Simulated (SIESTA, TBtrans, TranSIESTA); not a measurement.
# 2 layers of 2H-WTe2 between Y(111) leads, the lead typed as fcc: electron transport, part 2 of 5

Aim: how much does the transmission of 2 layers of 2H-WTe2 between Y(111) leads, the lead typed as fcc hang on the level of theory, and what does each level cost? The current runs along the third cell vector; the first and last atoms are layers of the leads.

SIESTA 5.4.2, TranSIESTA 5.4.2 and TBtrans 5.4.2; PBE, numerical atomic orbitals (DZP), PseudoDojo norm-conserving files converted to PSML; other levels are named step by step (the session's first sound run).

So far. Step 2 (One principal layer of the lead): SIESTA lists orbital radii in bohr. The longest on the lead's atoms, 8.24 bohr, is 4.36 Å, so two such orbitals overlap up to 8.73 Å; the nearest atoms of layers two apart are 11.87 Å apart. The projectors of the pseudopotentials let the Hamiltonian reach a little farther than the overlap. Step 3 (Self-consistent junction, 0 V, case PBE, DZP): The open region is not held to a fixed charge; it ends 4.5e-4 electron under neutrality, which is small.

## Step 4: Transmission at zero bias, case PBE, DZP

This step: PBE, numerical atomic orbitals (DZP), PseudoDojo norm-conserving files converted to PSML; open system by non-equilibrium Green functions (TBtrans 5.4.2).

With the Hamiltonian fixed, the transmission follows on an energy grid along the real axis; no further self-consistency is needed.

Input file TBT.fdf:

```
TS.Voltage 0 eV
%block TBT.k
  14 0 0 0.0
  0 14 0 0.0
  0 0 1 0.0
%endblock TBT.k
%block TBT.Contour.line
  from -1.02 eV to 1.02 eV
  delta 0.04 eV
  method mid-rule
%endblock TBT.Contour.line
TBT.T.Bulk true
TBT.DOS.Gf true
TBT.T.Eig 0
TBT.Elecs.Eta 0.0001 eV
%include DEV.fdf
```

Command:

```bash
$ OMP_NUM_THREADS=1 mpirun -n 2 tbtrans TBT.fdf > dzp.tbt0.out
```

Log:

```text
[set-up: chosen lines alone; mixer, timer, moment and ruler lines and repeats of a warning are left out throughout]
                           *  WELCOME TO TBtrans  *
reinit: Reading from file TBT.fdf
reinit: System Label: DEV
tbt: Number of transport k-points = 100
tbt: Electronic temperature (reference)             =  300.0000 K
tbt: No applied bias
tbt:           >> Electrodes <<
tbt: >> Left
tbt:   Chemical shift                               =    0.000000 eV
tbt:   Electronic temperature                       =  300.000000 K
tbt:   Electrode self-energy imaginary Eta          =  0.1000E-03 eV
tbt: >> Right
tbt:   Chemical shift                               =    0.000000 eV
tbt:   Electronic temperature                       =  300.000000 K
tbt:   Electrode self-energy imaginary Eta          =  0.1000E-03 eV
ts:              >> TBtrans contour <<
 Left principal cell is perfect!
 Right principal cell is perfect!
Region (13): [A]-device
  [ 4 -- 16 ]
  [ 1 -- 3 ]
  [ 4 -- 5 ]
  [ 17 -- 19 ]
  [ 15 -- 16 ]
Region (6): [TRI] device region
tbt: [memory] sum of electrode and sparse: 7.033 MB
tbt: Estimated file size of DEV.TBT.nc: 7.012 MB
[...]
Currents (ensure entire Fermi function window):
Left -> Right, V [V] / I [A]:  0.00000     V /  0.00000     A
Left -> Right, V [V] / P [W]:  0.00000     V /  0.00000     W
```

It took 61 s on 2 MPI ranks of Arm Neoverse V1, shared host; peak memory 0.17 GiB.

Numbers from this step:

```
transmission at the Fermi level : 0.2705
open channels of the lead       : 1.055
conductance                     : 0.2604 G₀
conductance per area            : 1.82e14 S/m²
```

One spin. Table of transmission by energy, zero at the Fermi level:

energy (eV), transmission and a bar:
```
   -1.000      0.009 
   -0.960      0.011 
   -0.880      0.019 #
   -0.840      0.022 #
   -0.800      0.031 ##
   -0.720      0.011 
   -0.680      0.006 
   -0.640      0.004 
   -0.560      0.001 
   -0.520      0.001 
   -0.440      0.004 
   -0.400      0.010 
   -0.360      0.020 #
   -0.280      0.037 ##
   -0.240      0.037 ##
   -0.200      0.043 ##
   -0.120      0.162 ########
   -0.080      0.222 ###########
   -0.040      0.270 ##############
    0.000      0.270 ##############
    0.040      0.249 #############
    0.080      0.295 ###############
    0.120      0.280 ##############
    0.200      0.276 ##############
    0.240      0.163 ########
    0.280      0.139 #######
    0.360      0.272 ##############
    0.400      0.213 ###########
    0.440      0.280 ##############
    0.520      0.241 ############
    0.560      0.290 ###############
    0.640      0.318 ################
    0.680      0.376 ###################
    0.720      0.472 ########################
    0.800      0.588 ##############################
    0.840      0.491 #########################
    0.880      0.429 ######################
    0.960      0.438 ######################
    1.000      0.404 #####################
```

At the mean Fermi level; k in fractions of b1, b2. Transmission by k, the first 40 of 100 rows:

| k1 | k2 | weight | t |
| --- | --- | --- | --- |
| -0.4286 | -1.43e-17 | 0.0102 | 3.48e-4 |
| -0.3571 | 3.73e-18 | 0.0102 | 0.07784 |
| -0.2857 | -4.08e-18 | 0.0102 | 0.2394 |
| -0.2143 | -7.16e-18 | 0.0102 | 0.06916 |
| -0.1429 | -2.04e-18 | 0.0102 | 2.15e-13 |
| -0.07143 | -1.02e-18 | 0.0102 | 3.36e-16 |
| 0 | 0 | 0.005102 | 3.14e-17 |
| 0.5 | 1.60e-17 | 0.005102 | 8.14e-4 |
| -0.4286 | 0.07143 | 0.0102 | 2.89e-5 |
| -0.3571 | 0.07143 | 0.0102 | 0.05822 |
| -0.2857 | 0.07143 | 0.0102 | 0.5305 |
| -0.2143 | 0.07143 | 0.0102 | 0.03066 |
| -0.1429 | 0.07143 | 0.0102 | 0.1318 |
| -0.07143 | 0.07143 | 0.0102 | 1.22e-14 |
| 0 | 0.07143 | 0.0102 | 3.36e-16 |
| 0.07143 | 0.07143 | 0.0102 | 3.36e-16 |
| 0.1429 | 0.07143 | 0.0102 | 1.22e-14 |
| 0.2143 | 0.07143 | 0.0102 | 0.1317 |
| 0.2857 | 0.07143 | 0.0102 | 0.03083 |
| 0.3571 | 0.07143 | 0.0102 | 0.5304 |
| 0.4286 | 0.07143 | 0.0102 | 0.05832 |
| 0.5 | 0.07143 | 0.0102 | 2.89e-5 |
| -0.4286 | 0.1429 | 0.0102 | 0.001755 |
| -0.3571 | 0.1429 | 0.0102 | 0.15 |
| -0.2857 | 0.1429 | 0.0102 | 0.9952 |
| -0.2143 | 0.1429 | 0.0102 | 0.07965 |
| -0.1429 | 0.1429 | 0.0102 | 0.8679 |
| -0.07143 | 0.1429 | 0.0102 | 0.1318 |
| 0 | 0.1429 | 0.0102 | 2.15e-13 |
| 0.07143 | 0.1429 | 0.0102 | 1.22e-14 |
| 0.1429 | 0.1429 | 0.0102 | 2.15e-13 |
| 0.2143 | 0.1429 | 0.0102 | 0.1318 |
| 0.2857 | 0.1429 | 0.0102 | 0.8683 |
| 0.3571 | 0.1429 | 0.0102 | 0.07965 |
| 0.4286 | 0.1429 | 0.0102 | 0.995 |
| 0.5 | 0.1429 | 0.0102 | 0.1502 |
| -0.4286 | 0.2143 | 0.0102 | 0.06094 |
| -0.3571 | 0.2143 | 0.0102 | 0.06094 |
| -0.2857 | 0.2143 | 0.0102 | 0.9656 |
| -0.2143 | 0.2143 | 0.0102 | 0.9869 |

Mulliken DOS an atom, one spin over height of the atomic layer and energy from the Fermi level.

Ten even steps from '_' (0.00 states/eV) to '@' (1.54 states/eV), each cell a mean:
```
==++--..--....--..--++++++
==++==..==....==..==++==++
++++--..++....++..--++++++
++==--..**....**..--==++**
====++--**....**--++======
======..==....==..====++++
++++==::@@....@@::==++**++
++++++::##____##::++++**++
++++++::##____##::++++**++
====**::@@....@@::**==++==
====**::##....##::**==++==
--==**..++____++..**======
--==++__::____::__++======
==--==____________==--====
++++==____________==++++++
====--____________--======
::--..____________..----::
----::____________::--==--
====--____________--====--
==++##__..____..__##++++==
::--::____________::--::::
::--::____________::----::
```
Columns: height of the atomic layer (Å) from 10.2 to 40.0 (not evenly spaced); rows upwards: energy from the Fermi level (eV) from -1 to 1.

One spin. Open channels of the lead against energy, zero at the Fermi level:

| energy (eV) | open channels of the lead |
| --- | --- |
| -1.000 | 0.856 |
| -0.920 | 0.673 |
| -0.800 | 0.749 |
| -0.720 | 0.718 |
| -0.600 | 0.688 |
| -0.520 | 0.413 |
| -0.440 | 0.748 |
| -0.320 | 1.02 |
| -0.240 | 1.09 |
| -0.160 | 0.994 |
| -0.040 | 0.994 |
| 0.000 | 1.05 |
| 0.040 | 1.12 |
| 0.160 | 0.780 |
| 0.240 | 0.994 |
| 0.320 | 0.993 |
| 0.440 | 1.27 |
| 0.520 | 1.13 |
| 0.600 | 1.13 |
| 0.720 | 1.32 |
| 0.800 | 1.23 |
| 0.920 | 1.32 |
| 1.000 | 1.23 |

One spin; device region. The density of states, device by energy, zero at the Fermi level; read off at these points:

energy (eV), density of states, device (states/eV) and a bar from the least value:
```
   -1.000        4.0 ####
   -0.920        3.0 #
   -0.800        4.4 #####
   -0.760       11.4 #########################
   -0.720        4.9 #######
   -0.600        4.0 ####
   -0.520        2.6 
   -0.440        5.2 #######
   -0.320        7.5 ##############
   -0.240        5.2 #######
   -0.160        5.8 #########
   -0.040        7.4 ##############
    0.000       10.0 #####################
    0.040        9.0 ##################
    0.160       12.0 ###########################
    0.240        8.8 ##################
    0.320       10.0 #####################
    0.440       13.0 ##############################
    0.520        6.7 ############
    0.600       10.6 #######################
    0.720        8.7 ##################
    0.800        8.3 ################
    0.920        6.6 ###########
    1.000        7.0 #############
```

The conductance is 0.260 G0. By hand: With G0 = 2e²/h = 77.48 µS, G = 0.260 × 77.48 µS = 20.2 µS, a resistance of 49.6 kΩ a cell. Per area that is a resistance of 0.00550 Ω µm², or 4.13 fΩ m² once the contact resistance of the lead's 1.046 channels (thermal mean) is taken off.

## Step 5: Self-consistent junction, 0 V, case periodic cell

This step: PBE, numerical atomic orbitals (DZP), PseudoDojo norm-conserving files converted to PSML; periodic run of the junction (SIESTA 5.4.2).

Changed here: periodic cell. A periodic run needs no contour and no self-energies in its cycle; at zero bias it agrees with the open one where the leads screen well.

Input file DEV.fdf:

```
SystemLabel DEV
NumberOfAtoms 19
NumberOfSpecies 3
%block ChemicalSpeciesLabel
  1 39 Y
  2 52 Te
  3 74 W
%endblock ChemicalSpeciesLabel
LatticeConstant 1.0 Ang
%block LatticeVectors
  3.577960 0.000000 0.000000
  1.788980 3.098605 0.000000
  0.000000 0.000000 50.196708
%endblock LatticeVectors
AtomicCoordinatesFormat Ang
%block AtomicCoordinatesAndAtomicSpecies
  0.000000 0.000000 1.460696 1
  1.788980 1.032868 4.382089 1
  3.577960 2.065736 7.303481 1
  0.000000 0.000000 10.224873 1
  1.788980 1.032868 13.146266 1
  3.577960 2.065736 16.067658 1
  0.000000 0.000000 18.367658 2
  1.788980 1.032868 20.177658 3
  0.000000 0.000000 21.987658 2
  1.788980 1.032868 25.287658 2
  0.000000 0.000000 27.097658 3
  1.788980 1.032868 28.907658 2
  3.577960 2.065736 31.207658 1
  0.000000 0.000000 34.129050 1
  1.788980 1.032868 37.050443 1
  3.577960 2.065736 39.971835 1
  0.000000 0.000000 42.893227 1
  1.788980 1.032868 45.814620 1
  3.577960 2.065736 48.736012 1
%endblock AtomicCoordinatesAndAtomicSpecies
XC.Functional GGA
XC.Authors PBE
PAO.BasisSize DZP
PAO.EnergyShift 0.01 Ry
PAO.SplitNorm 0.15
Mesh.Cutoff 300 Ry
ElectronicTemperature 300 K
Spin non-polarized
MaxSCFIterations 200
SCF.MustConverge true
SCF.DM.Tolerance 0.0001
SCF.H.Tolerance 0.001 eV
SCF.Mixer.Method Pulay
SCF.Mixer.Weight 0.05
SCF.Mixer.History 10
WriteMullikenPop 1
%block kgrid.MonkhorstPack
  8 0 0 0.0
  0 8 0 0.0
  0 0 2 0.0
%endblock kgrid.MonkhorstPack
%block TS.Elecs
  Left
  Right
%endblock TS.Elecs
%block TS.Elec.Left
  HS ELEC.TSHS
  DM-init bulk
  chemical-potential Left
  semi-inf-direction -A3
  electrode-position 1
  bulk true
  Eta 0.0001 eV
  Out-of-core true
  tbt.Out-of-core false
%endblock TS.Elec.Left
%block TS.Elec.Right
  HS ELEC.TSHS
  DM-init bulk
  chemical-potential Right
  semi-inf-direction +A3
  electrode-position end -1
  bulk true
  Eta 0.0001 eV
  Out-of-core true
  tbt.Out-of-core false
%endblock TS.Elec.Right
%block TS.ChemPots
  Left
  Right
%endblock TS.ChemPots
%block TS.ChemPot.Left
  mu V/2
  contour.eq
    begin
      C-Left
      T-Left
    end
%endblock TS.ChemPot.Left
%block TS.Contour.C-Left
  part circle
  from -100.0 eV + V/2 to -10 kT + V/2
  points 40
  method g-legendre
%endblock TS.Contour.C-Left
%block TS.Contour.T-Left
  part tail
  from prev to inf
  points 10
  method g-fermi
%endblock TS.Contour.T-Left
%block TS.ChemPot.Right
  mu -V/2
  contour.eq
    begin
      C-Right
      T-Right
    end
%endblock TS.ChemPot.Right
%block TS.Contour.C-Right
  part circle
  from -100.0 eV - V/2 to -10 kT - V/2
  points 40
  method g-legendre
%endblock TS.Contour.C-Right
%block TS.Contour.T-Right
  part tail
  from prev to inf
  points 10
  method g-fermi
%endblock TS.Contour.T-Right
TS.Elecs.Neglect.Principal true
TS.Contours.Eq.Pole 2.5 eV
%block TS.Contours.nEq
  neq
%endblock TS.Contours.nEq
%block TS.Contour.nEq.neq
  part line
  from -|V|/2 - 5 kT to |V|/2 + 5 kT
  delta 0.02 eV
  method mid-rule
%endblock TS.Contour.nEq.neq
Diag.ParallelOverK true
SaveElectrostaticPotential true
DM.UseSaveDM true
SolutionMethod diagon
TS.HS.Save true
```

Command:

```bash
$ OMP_NUM_THREADS=1 mpirun -n 2 siesta DEV.fdf > periodic.scf0.out
```

Log:

```text
[...]
initatomlists: Number of atoms, orbitals, and projectors:     19   357   370
siesta: k-grid: Number of k-points = 77
Attempting to read DM from file... Failed...
InitMesh: MESH = 36 x 36 x 540 = 699840
[...]
iscf     Eharris(eV)        E_KS(eV)     FreeEng(eV)     dDmax    Ef(eV) dHmax(eV)
[...]
scf:   42   -29958.512313   -29958.512310   -29958.566988  0.000033 -3.921456  0.001862
   scf:   43   -29958.512314   -29958.512312   -29958.566989  0.000044 -3.921465  0.001669
   scf:   44   -29958.512319   -29958.512316   -29958.566989  0.000046 -3.921469  0.001449
   scf:   45   -29958.512319   -29958.512318   -29958.566990  0.000028 -3.921470  0.000758
[...]
SCF Convergence by DM+H criterion
max |DM_out - DM_in|         :     0.0000279382
max |H_out - H_in|      (eV) :     0.0007578720
SCF cycle converged after 45 iterations
siesta:         Total =  -29958.512318
siesta:         Fermi =      -3.921470
Job completed
```

Elapsed: 7.4 min, on 2 MPI ranks; peak memory 0.87 GiB.

Counted from each run's Fermi level, the end layer's on-site energies lie 0.0019 eV from those of the bulk electrode, a small step on average. The largest force on an atom between the electrode layers is 1.6 eV/Å, so this geometry lies well off its minimum at this level.

## Step 6: T(E) at 0 V, case periodic cell

This step: PBE, numerical atomic orbitals (DZP), PseudoDojo norm-conserving files converted to PSML; Hamiltonian of the periodic cell between leads' self-energies (TBtrans 5.4.2).

Changes to TBT.fdf since step 4:

```diff
@@ -1,2 +1,3 @@
 TS.Voltage 0 eV
+TBT.HS DEV.TSHS
 %block TBT.k
```

Command:

```bash
$ OMP_NUM_THREADS=1 mpirun -n 2 tbtrans TBT.fdf > periodic.tbt0.out
```

Log:

```text
[set-up: chosen lines alone; mixer, timer, moment and ruler lines and repeats of a warning are left out throughout]
                           *  WELCOME TO TBtrans  *
reinit: Reading from file TBT.fdf
reinit: System Label: DEV
tbt: Number of transport k-points = 100
tbt: Electronic temperature (reference)             =  300.0000 K
tbt: No applied bias
tbt:           >> Electrodes <<
tbt: >> Left
tbt:   Chemical shift                               =    0.000000 eV
tbt:   Electronic temperature                       =  300.000000 K
[...]
tbt:   Electronic temperature                       =  300.000000 K
tbt:   Electrode self-energy imaginary Eta          =  0.1000E-03 eV
ts:              >> TBtrans contour <<
 Left principal cell is perfect!
 Right principal cell is perfect!
Region (13): [A]-device
  [ 4 -- 16 ]
  [ 1 -- 3 ]
  [ 4 -- 5 ]
  [ 17 -- 19 ]
  [ 15 -- 16 ]
Region (6): [TRI] device region
tbt: [memory] sum of electrode and sparse: 7.033 MB
tbt: Estimated file size of DEV.TBT.nc: 7.012 MB
[...]
Currents (ensure entire Fermi function window):
Left -> Right, V [V] / I [A]:  0.00000     V /  0.00000     A
Left -> Right, V [V] / P [W]:  0.00000     V /  0.00000     W
```

Wall time 61 s (2 MPI ranks); peak memory 0.2 GiB.

One spin. Transmission against energy, zero at the Fermi level:

| energy (eV) | transmission |
| --- | --- |
| -1.000 | 0.00915 |
| -0.920 | 0.0135 |
| -0.800 | 0.0316 |
| -0.720 | 0.0107 |
| -0.600 | 0.00437 |
| -0.520 | 0.00133 |
| -0.440 | 0.00387 |
| -0.320 | 0.0382 |
| -0.240 | 0.0372 |
| -0.160 | 0.0785 |
| -0.040 | 0.271 |
| 0.000 | 0.270 |
| 0.040 | 0.249 |
| 0.080 | 0.295 |
| 0.160 | 0.221 |
| 0.200 | 0.277 |
| 0.240 | 0.163 |
| 0.320 | 0.222 |
| 0.360 | 0.272 |
| 0.440 | 0.280 |
| 0.520 | 0.241 |
| 0.600 | 0.293 |
| 0.720 | 0.473 |
| 0.800 | 0.589 |
| 0.920 | 0.414 |
| 1.000 | 0.404 |

The conductance is 0.261 G0, within 0.5 % of that of the case PBE, DZP. Per area that is a resistance of 0.00549 Ω µm², or 4.12 fΩ m² once the contact resistance of the lead's 1.046 channels (thermal mean) is taken off.

## Step 7: The junction at zero bias, case basis SZ

This step: PBE, numerical atomic orbitals (SZ), PseudoDojo norm-conserving files converted to PSML; open system by non-equilibrium Green functions (TranSIESTA 5.4.2).

Changed here: basis SZ. A smaller basis is cheaper as a rule and a larger one more complete; the conductance shows what that is worth. The electrode was run again at this level first.

Changes to DEV.fdf since step 5:

```diff
@@ -38,3 +38,3 @@
 XC.Authors PBE
-PAO.BasisSize DZP
+PAO.BasisSize SZ
 PAO.EnergyShift 0.01 Ry
@@ -46,4 +46,6 @@
 SCF.MustConverge true
-SCF.DM.Tolerance 0.0001
-SCF.H.Tolerance 0.001 eV
+SCF.DM.Tolerance 0.002
+SCF.H.Tolerance 0.03 eV
+TS.SCF.DM.Tolerance 0.0001
+TS.SCF.H.Tolerance 2.205e-04 Ry
 SCF.Mixer.Method Pulay
@@ -141,3 +143,5 @@
 DM.UseSaveDM true
-SolutionMethod diagon
-TS.HS.Save true
+SolutionMethod transiesta
+TS.Voltage 0 eV
+TS.SCF.dQ.Converge false
+TS.Contours.nEq.Eta 0.005 eV
```

Command:

```bash
$ OMP_NUM_THREADS=1 mpirun -n 2 siesta DEV.fdf > sz.scf0.out
```

Log:

```text
[...]
initatomlists: Number of atoms, orbitals, and projectors:     19   186   370
siesta: k-grid: Number of k-points = 77
ts: Voltage                                         =    0.0000 Volts
Attempting to read DM, EDM from TSDE file... Failed...
Attempting to read DM from file... Failed...
InitMesh: MESH = 36 x 36 x 540 = 699840
[...]
iscf     Eharris(eV)        E_KS(eV)     FreeEng(eV)     dDmax    Ef(eV) dHmax(eV)
[...]
ts-scf:   12   -32585.367248   -32585.367482   -32585.367482  0.000028 -3.608292  0.013779
[...]
ts-scf:   14   -32585.367983   -32585.367820   -32585.367820  0.000044 -3.608292  0.004206
ts-q:   168.593    32.591     0.410    32.591     0.408  0.962E-03
ts-scf:   15   -32585.367399   -32585.367627   -32585.367627  0.000009 -3.608292  0.001671
[...]
SCF Convergence by DM+H criterion
max |DM_out - DM_in|         :     0.0000087683
max |H_out - H_in|      (eV) :     0.0016710909
     Q(TS) - Q(dev)          :     0.0009620666
SCF cycle converged after 15 iterations
Total charge                  [Q]  :    235.00096
Excess charge                [dQ]  :  9.62067E-04
siesta:         Total =  -29932.006817
siesta:         Fermi =      -3.608292
Job completed
```

Wall time 1.8 min (2 MPI ranks); peak memory 0.6 GiB.

The open region is not held to a fixed charge; it ends 9.6e-4 electron over neutrality, which is small. The largest force on an atom between the electrode layers and over 3 Å from them is 2.3 eV/Å, so this geometry lies well off its minimum at this level.

## Step 8: T(E) at 0 V, case basis SZ

This step: PBE, numerical atomic orbitals (SZ), PseudoDojo norm-conserving files converted to PSML; open system by non-equilibrium Green functions (TBtrans 5.4.2).

Changes to TBT.fdf since step 6:

```diff
@@ -1,3 +1,2 @@
 TS.Voltage 0 eV
-TBT.HS DEV.TSHS
 %block TBT.k
```

Command:

```bash
$ OMP_NUM_THREADS=1 mpirun -n 2 tbtrans TBT.fdf > sz.tbt0.out
```

Log:

```text
[set-up: chosen lines alone; mixer, timer, moment and ruler lines and repeats of a warning are left out throughout]
                           *  WELCOME TO TBtrans  *
reinit: Reading from file TBT.fdf
reinit: System Label: DEV
tbt: Number of transport k-points = 100
tbt: Electronic temperature (reference)             =  300.0000 K
tbt: No applied bias
tbt:           >> Electrodes <<
tbt: >> Left
tbt:   Chemical shift                               =    0.000000 eV
tbt:   Electronic temperature                       =  300.000000 K
[...]
tbt:   Electronic temperature                       =  300.000000 K
tbt:   Electrode self-energy imaginary Eta          =  0.1000E-03 eV
ts:              >> TBtrans contour <<
 Left principal cell is perfect!
 Right principal cell is perfect!
Region (13): [A]-device
  [ 4 -- 16 ]
  [ 1 -- 3 ]
  [ 4 -- 5 ]
  [ 17 -- 19 ]
  [ 15 -- 16 ]
Region (6): [TRI] device region
tbt: [memory] sum of electrode and sparse: 1.636 MB
tbt: Estimated file size of DEV.TBT.nc: 3.684 MB
[...]
Currents (ensure entire Fermi function window):
Left -> Right, V [V] / I [A]:  0.00000     V /  0.00000     A
Left -> Right, V [V] / P [W]:  0.00000     V /  0.00000     W
```

It took 13 s on 2 MPI ranks; peak memory 0.2 GiB.

One spin. Table of transmission by energy, zero at the Fermi level:

energy (eV), transmission and a bar:
```
   -1.000      0.004 
   -0.920      0.007 
   -0.880      0.004 
   -0.800      0.001 
   -0.720      0.001 
   -0.640      0.001 
   -0.600      0.001 
   -0.520      0.001 
   -0.440      0.001 
   -0.360      0.010 #
   -0.320      0.009 #
   -0.240      0.017 #
   -0.160      0.047 ####
   -0.120      0.084 ######
   -0.040      0.130 ##########
    0.000      0.240 ###################
    0.040      0.282 ######################
    0.080      0.304 #######################
    0.120      0.287 ######################
    0.160      0.197 ###############
    0.240      0.091 #######
    0.320      0.108 ########
    0.360      0.127 ##########
    0.440      0.170 #############
    0.520      0.183 ##############
    0.600      0.201 ###############
    0.640      0.257 ####################
    0.720      0.221 #################
    0.800      0.262 ####################
    0.880      0.350 ###########################
    0.920      0.359 ############################
    0.960      0.388 ##############################
    1.000      0.345 ###########################
```

The conductance is 0.210 G0, 19 % under that of the case PBE, DZP. That is a thermal mean; T at the Fermi level itself gives 0.240 G0. Per area that is a resistance of 0.00681 Ω µm², or 5.56 fΩ m² once the contact resistance of the lead's 1.145 channels (thermal mean) is taken off.

(Continued in part 3 of 5.)

[Logs are printed without paths, hosts, clocks, repeated set-up lines and the standing remarks that a program may print on its own settings, such as how far it seeks lower states.]

[Hosts, paths, dates, database ids (printed as entryN), source tags and the programs' standing remarks are cut or masked in the printed files.]

[The hand estimate by Mott's formula is printed only where it lies within 25 % of the full integral.]
